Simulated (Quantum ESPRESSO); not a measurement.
# Simulated XPS, UPS and emission spectra of MnO2, part 19 of 28

What would valence photoemission of MnO2 look like, and what sets its shape?

Quantum ESPRESSO 7.5; DFT, PBE, plane waves, ultrasoft GBRV pseudopotentials, scalar-relativistic (the session's first sound run).

So far. Step 15 (With PBEsol: bands): Of the bands kept, 1 crosses the Fermi level on this path, both spins counted. Step 19 (With LDA: bands): Of the bands kept, 5 cross the Fermi level on this path, both spins counted.

## 20. Another Hubbard U: self-consistent run

This step: DFT, PBE+U, plane waves, ultrasoft GBRV pseudopotentials, scalar-relativistic (Quantum ESPRESSO 7.5).

U isn't known exactly, so another value shows how far the peaks follow it.

scf.in

```
&control
  calculation = 'scf'
  prefix = 'pes'
  outdir = './tmp'
  pseudo_dir = './pp'
  tprnfor = .true.
  tstress = .true.
/
&system
  ibrav = 0
  nat = 6
  ntyp = 2
  ecutwfc = 40.0
  ecutrho = 200.0
  occupations = 'smearing'
  nbnd = 45
  smearing = 'fd'
  degauss = 0.00147
  nspin = 2
  starting_magnetization(1) = 0.267
/
&electrons
  conv_thr = 3.6e-08
  mixing_beta = 0.3
  electron_maxstep = 120
/
ATOMIC_SPECIES
Mn 54.9380 mn_pbe_v1.5.uspp.F.UPF
O 15.9990 o_pbe_v1.2.uspp.F.UPF
CELL_PARAMETERS angstrom
 4.398300000 0.000000000 0.000000000
 0.000000000 4.398300000 0.000000000
 0.000000000 0.000000000 2.873000000
ATOMIC_POSITIONS crystal
Mn 0.500000000 0.500000000 0.500000000
Mn 0.000000000 0.000000000 0.000000000
O 0.805150000 0.194850000 0.500000000
O 0.694850000 0.694850000 0.000000000
O 0.194850000 0.805150000 0.500000000
O 0.305150000 0.305150000 0.000000000
K_POINTS automatic
6 6 8 0 0 0
HUBBARD (ortho-atomic)
U Mn-3d 7.0
```

Command:

```sh
$ OMP_NUM_THREADS=1 mpirun -n 4 pw.x -nk 4 -in scf.in > scf.out
```

The program printed:

```text
[banner, memory and clock lines left out]
Program PWSCF v.7.5 starts

          URL

     Message from routine setup:
     using ibrav=0 with symmetry is DISCOURAGED, use correct ibrav instead

     G-vector sticks info

     bravais-lattice index     =            0
     lattice parameter (alat)  =       8.3116  a.u.
     unit-cell volume          =     375.0610 (a.u.)^3
     number of atoms/cell      =            6
     number of atomic types    =            2
     number of electrons       =        54.00
     number of Kohn-Sham states=           45
     kinetic-energy cutoff     =      40.0000  Ry
     charge density cutoff     =     200.0000  Ry
     scf convergence threshold =      3.6E-08
     mixing beta               =       0.3000
     number of iterations used =            8  plain     mixing
     Exchange-correlation= SLA  PW   PBE  PBE
                           (   1   4   3   4   0   0   0)
     Hubbard projectors: ortho-atomic
     Hubbard parameters of DFT+U (Dudarev formulation) in eV:
     U(Mn-3d) =  7.0000

     Internal variables: lda_plus_u =T, lda_plus_u_kind = 0

     Internal variables: orbital_resolved =F, hub_pot_fix =F, apply_U = F

     celldm(1)=   8.311582  celldm(2)=   0.000000  celldm(3)=   0.000000
     celldm(4)=   0.000000  celldm(5)=   0.000000  celldm(6)=   0.000000

     crystal axes: (cart. coord. in units of alat)
               a(1) = (   1.000000   0.000000   0.000000 )
               a(2) = (   0.000000   1.000000   0.000000 )
               a(3) = (   0.000000   0.000000   0.653207 )

     reciprocal axes: (cart. coord. in units 2 pi/alat)
               b(1) = (  1.000000  0.000000  0.000000 )
               b(2) = (  0.000000  1.000000  0.000000 )
               b(3) = (  0.000000  0.000000  1.530908 )

     PseudoPot. # 1 for Mn read from file:
     ./pp/mn_pbe_v1.5.uspp.F.UPF
     Pseudo is Ultrasoft + core correction, Zval = 15.0
     Generated by new atomic code, or converted to UPF format
     Using radial grid of  859 points,  6 beta functions with:
                l(1) =   0
                l(2) =   0
                l(3) =   1
                l(4) =   1
                l(5) =   2
                l(6) =   2
     Q(r) pseudized with  8 coefficients,  rinner =    0.950   0.950   0.950
                                                       0.950   0.950

     PseudoPot. # 2 for O  read from file:
     ./pp/o_pbe_v1.2.uspp.F.UPF
     Pseudo is Ultrasoft + core correction, Zval =  6.0
     Generated by new atomic code, or converted to UPF format
     Using radial grid of  737 points,  5 beta functions with:
                l(1) =   0
                l(2) =   0
                l(3) =   1
                l(4) =   1
                l(5) =   2
     Q(r) pseudized with  8 coefficients,  rinner =    0.900   0.900   0.900
                                                       0.900   0.900

     atomic species   valence    mass     pseudopotential
     Mn               15.00    54.93800     Mn( 1.00)
     O                 6.00    15.99900     O ( 1.00)

     Starting magnetic structure
     atomic species   magnetization
     Mn              0.267
     O               0.000

     16 Sym. Ops., with inversion, found ( 8 have fractional translation)

   Cartesian axes

     site n.     atom                  positions (alat units)
         1        Mn     tau(   1) = (   0.5000000   0.5000000   0.3266035  )
         2        Mn     tau(   2) = (   0.0000000   0.0000000   0.0000000  )
         3        O      tau(   3) = (   0.8051500   0.1948500   0.3266035  )
         4        O      tau(   4) = (   0.6948500   0.6948500   0.0000000  )
         5        O      tau(   5) = (   0.1948500   0.8051500   0.3266035  )
         6        O      tau(   6) = (   0.3051500   0.3051500   0.0000000  )

     number of k points=    50  Fermi-Dirac smearing, width (Ry)=  0.0015
                       cart. coord. in units 2pi/alat
        k(    1) = (   0.0000000   0.0000000   0.0000000), wk =   0.0034722
        k(    2) = (   0.0000000   0.0000000   0.1913636), wk =   0.0069444
        k(    3) = (   0.0000000   0.0000000   0.3827271), wk =   0.0069444
        k(    4) = (   0.0000000   0.0000000   0.5740907), wk =   0.0069444
        k(    5) = (   0.0000000   0.0000000  -0.7654542), wk =   0.0034722
        k(    6) = (   0.0000000   0.1666667   0.0000000), wk =   0.0138889
        k(    7) = (   0.0000000   0.1666667   0.1913636), wk =   0.0277778
        k(    8) = (   0.0000000   0.1666667   0.3827271), wk =   0.0277778
        k(    9) = (   0.0000000   0.1666667   0.5740907), wk =   0.0277778
        k(   10) = (   0.0000000   0.1666667  -0.7654542), wk =   0.0138889
        k(   11) = (   0.0000000   0.3333333   0.0000000), wk =   0.0138889
        k(   12) = (   0.0000000   0.3333333   0.1913636), wk =   0.0277778
        k(   13) = (   0.0000000   0.3333333   0.3827271), wk =   0.0277778
        k(   14) = (   0.0000000   0.3333333   0.5740907), wk =   0.0277778
        k(   15) = (   0.0000000   0.3333333  -0.7654542), wk =   0.0138889
        k(   16) = (   0.0000000  -0.5000000   0.0000000), wk =   0.0069444
[...]
k(   43) = (   0.3333333  -0.5000000   0.3827271), wk =   0.0277778
        k(   44) = (   0.3333333  -0.5000000   0.5740907), wk =   0.0277778
        k(   45) = (   0.3333333  -0.5000000  -0.7654542), wk =   0.0138889
        k(   46) = (  -0.5000000  -0.5000000   0.0000000), wk =   0.0034722
        k(   47) = (  -0.5000000  -0.5000000   0.1913636), wk =   0.0069444
        k(   48) = (  -0.5000000  -0.5000000   0.3827271), wk =   0.0069444
        k(   49) = (  -0.5000000  -0.5000000   0.5740907), wk =   0.0069444
        k(   50) = (  -0.5000000  -0.5000000  -0.7654542), wk =   0.0034722

     Dense  grid:    17973 G-vectors     FFT dimensions: (  40,  40,  30)

     Smooth grid:    12801 G-vectors     FFT dimensions: (  36,  36,  24)

     Check: negative core charge=   -0.000050
     Generating pointlists ...
     new r_m :   0.1763 (alat units)  1.4651 (a.u.) for type    1
     new r_m :   0.1763 (alat units)  1.4651 (a.u.) for type    2

     Initial potential from superposition of free atoms

     starting charge      52.9998, renormalised to      54.0000

     STARTING HUBBARD OCCUPATIONS:

     =================== HUBBARD OCCUPATIONS ===================
     ------------------------ ATOM    1 ------------------------
     Tr[ns(  1)] (up, down, total) =   5.00000  0.00000  5.00000
     Atomic magnetic moment for atom   1 =   5.00000
     SPIN  1
     eigenvalues:
[...]
iteration #  6     ecut=    40.00 Ry     beta= 0.30
     Davidson diagonalization with overlap
     ethr =  1.30E-04,  avg # of iterations =  1.1

     negative rho (up, down):  0.000E+00 1.254E-03

     total energy              =    -551.10512469 Ry
     estimated scf accuracy    <       0.07818060 Ry

     total magnetization       =     6.14 Bohr mag/cell
     absolute magnetization    =     8.07 Bohr mag/cell

     iteration #  7     ecut=    40.00 Ry     beta= 0.30
     Davidson diagonalization with overlap
     ethr =  1.30E-04,  avg # of iterations =  1.1

     negative rho (up, down):  0.000E+00 1.250E-03

     total energy              =    -551.11136338 Ry
     estimated scf accuracy    <       0.00124218 Ry

     total magnetization       =     6.05 Bohr mag/cell
     absolute magnetization    =     8.08 Bohr mag/cell

     iteration #  8     ecut=    40.00 Ry     beta= 0.30
     Davidson diagonalization with overlap
     ethr =  2.30E-06,  avg # of iterations =  3.0

     negative rho (up, down):  0.000E+00 1.238E-03

     total energy              =    -551.11150943 Ry
     estimated scf accuracy    <       0.00132381 Ry

     total magnetization       =     6.05 Bohr mag/cell
     absolute magnetization    =     8.10 Bohr mag/cell

     iteration #  9     ecut=    40.00 Ry     beta= 0.30
     Davidson diagonalization with overlap
     ethr =  2.30E-06,  avg # of iterations =  1.0

     negative rho (up, down):  0.000E+00 1.234E-03

     total energy              =    -551.11147181 Ry
     estimated scf accuracy    <       0.00143098 Ry

     total magnetization       =     6.04 Bohr mag/cell
     absolute magnetization    =     8.17 Bohr mag/cell

     iteration # 10     ecut=    40.00 Ry     beta= 0.30
     Davidson diagonalization with overlap
     ethr =  2.30E-06,  avg # of iterations =  1.0

     negative rho (up, down):  0.000E+00 1.261E-03

     total energy              =    -551.11140300 Ry
     estimated scf accuracy    <       0.00037630 Ry

     total magnetization       =     6.04 Bohr mag/cell
     absolute magnetization    =     8.19 Bohr mag/cell

     iteration # 11     ecut=    40.00 Ry     beta= 0.30
     Davidson diagonalization with overlap
     ethr =  6.97E-07,  avg # of iterations =  1.8

     negative rho (up, down):  0.000E+00 1.271E-03

     total energy              =    -551.11152482 Ry
     estimated scf accuracy    <       0.00003653 Ry

     total magnetization       =     6.02 Bohr mag/cell
     absolute magnetization    =     8.24 Bohr mag/cell

     iteration # 12     ecut=    40.00 Ry     beta= 0.30
     Davidson diagonalization with overlap
     ethr =  6.77E-08,  avg # of iterations =  1.1

     negative rho (up, down):  0.000E+00 1.270E-03

     total energy              =    -551.11153494 Ry
     estimated scf accuracy    <       0.00000153 Ry

     total magnetization       =     6.02 Bohr mag/cell
     absolute magnetization    =     8.26 Bohr mag/cell

     iteration # 13     ecut=    40.00 Ry     beta= 0.30
     Davidson diagonalization with overlap
     ethr =  2.84E-09,  avg # of iterations =  2.0

     negative rho (up, down):  0.000E+00 1.271E-03

     total energy              =    -551.11153590 Ry
     estimated scf accuracy    <       0.00000054 Ry

     total magnetization       =     6.02 Bohr mag/cell
     absolute magnetization    =     8.26 Bohr mag/cell

     iteration # 14     ecut=    40.00 Ry     beta= 0.30
     Davidson diagonalization with overlap
     ethr =  1.01E-09,  avg # of iterations =  1.0

     negative rho (up, down):  0.000E+00 1.272E-03

     total energy              =    -551.11153582 Ry
     estimated scf accuracy    <       0.00000019 Ry

     total magnetization       =     6.02 Bohr mag/cell
     absolute magnetization    =     8.26 Bohr mag/cell

     iteration # 15     ecut=    40.00 Ry     beta= 0.30
     Davidson diagonalization with overlap
     ethr =  3.51E-10,  avg # of iterations =  2.0

     negative rho (up, down):  0.000E+00 1.272E-03

     Magnetic moment per site  (integrated on atomic sphere of radius R)
     atom   1 (R=0.176)  charge= 11.6304  magn=  3.0628
     atom   2 (R=0.176)  charge= 11.6304  magn=  3.0628
     atom   3 (R=0.176)  charge=  5.2438  magn= -0.2633
     atom   4 (R=0.176)  charge=  5.2438  magn= -0.2633
     atom   5 (R=0.176)  charge=  5.2438  magn= -0.2633
     atom   6 (R=0.176)  charge=  5.2438  magn= -0.2633

     End of self-consistent calculation

     =================== HUBBARD OCCUPATIONS ===================
     ------------------------ ATOM    1 ------------------------
     Tr[ns(  1)] (up, down, total) =   4.25438  0.69603  4.95041
     Atomic magnetic moment for atom   1 =   3.55835
     SPIN  1
     eigenvalues:
[...]
eigenvectors (columns):
[...]
occupation matrix ns (before diag.):
[...]
SPIN  2
     eigenvalues:
[...]
eigenvectors (columns):
[...]
occupation matrix ns (before diag.):
[...]
------------------------ ATOM    2 ------------------------
     Tr[ns(  2)] (up, down, total) =   4.25438  0.69603  4.95041
     Atomic magnetic moment for atom   2 =   3.55835
     SPIN  1
     eigenvalues:
[...]
eigenvectors (columns):
[...]
occupation matrix ns (before diag.):
[...]
SPIN  2
     eigenvalues:
[...]
eigenvectors (columns):
[...]
-0.000 -0.707  0.000 -0.000 -0.707
       0.000  0.000  1.000 -0.000 -0.000
       0.559  0.000  0.000  0.829 -0.000
     occupation matrix ns (before diag.):
       0.109 -0.000 -0.000  0.000 -0.083
      -0.000  0.166 -0.088  0.000  0.000
      -0.000 -0.088  0.166  0.000  0.000
       0.000  0.000  0.000  0.079 -0.000
      -0.083  0.000  0.000 -0.000  0.176

     Number of occupied Hubbard levels =    9.9008

     Number of k-points >= 100: set verbosity='high' to print the bands.

     the Fermi energy is    10.3223 ev

!    total energy              =    -551.11153618 Ry
     estimated scf accuracy    <       0.00000002 Ry
     smearing contrib. (-TS)   =      -0.00028593 Ry
     internal energy E=F+TS    =    -551.11125025 Ry

     The total energy is F=E-TS. E is the sum of the following terms:
     one-electron contribution =    -262.27594952 Ry
     hartree contribution      =     158.97695489 Ry
     xc contribution           =     -82.47833122 Ry
     ewald contribution        =    -365.87303251 Ry
     Hubbard energy            =       0.53910812 Ry

     total magnetization       =     6.02 Bohr mag/cell
     absolute magnetization    =     8.26 Bohr mag/cell

     convergence has been achieved in  15 iterations

     negative rho (up, down):  0.000E+00 1.272E-03

     Forces acting on atoms (cartesian axes, Ry/au):

     atom    1 type  1   force =     0.00000000    0.00000000    0.00000000
     atom    2 type  1   force =     0.00000000    0.00000000    0.00000000
     atom    3 type  2   force =    -0.00881832    0.00881832    0.00000000
     atom    4 type  2   force =     0.00881832    0.00881832   -0.00000000
     atom    5 type  2   force =     0.00881832   -0.00881832    0.00000000
     atom    6 type  2   force =    -0.00881832   -0.00881832   -0.00000000

     Total force =     0.024942     Total SCF correction =     0.000161

     Computing stress (Cartesian axis) and pressure

     negative rho (up, down):  0.000E+00 1.272E-03
          total   stress  (Ry/bohr**3)                   (kbar)     P=      242.02
   0.00138542   0.00000000   0.00000000          203.80        0.00        0.00
   0.00000000   0.00138542   0.00000000            0.00      203.80        0.00
   0.00000000   0.00000000   0.00216486            0.00        0.00      318.46

     XML data file, charge density, pseudopotentials, collected wavefunctions

                                        0.00s GPU  (    1108 calls)

     Hubbard U routines
```

Wall time 46 s (4 MPI ranks of Arm Neoverse V2, shared host).

Numbers from this step:

```
free energy            : -7498.2544 eV
Fermi energy           : 10.32 eV
pressure               : 24.20 GPa
absolute magnetization : 8.26 μB
magnetization          : 6.02 μB
site moments           : 3.063, 3.063, -0.2633, -0.2633, -0.2633, -0.2633 μB
```

Between step 2 and this run (PBE+U ultrasoft GBRV) the value for the absolute magnetization moves from 6.19 μB to 8.26 μB (+33 %).

(Part 19 of 28 ends here.)

[Logs are printed without paths, hosts, clocks, repeated set-up lines and the standing remarks that a program may print on its own settings, such as how far it seeks lower states.]

[Hosts, paths, dates, database ids (printed as entryN), source tags and the programs' standing remarks are cut or masked in the printed files.]

[Maps of the electrostatic potential energy from the unnamed code leave out the sawtooth potential of an applied field or a dipole correction, so their vacuum need not be flat; work functions include it.]

[Peak lists hold at most the 14 tallest peaks of each spectrum; further lines can be left out.]
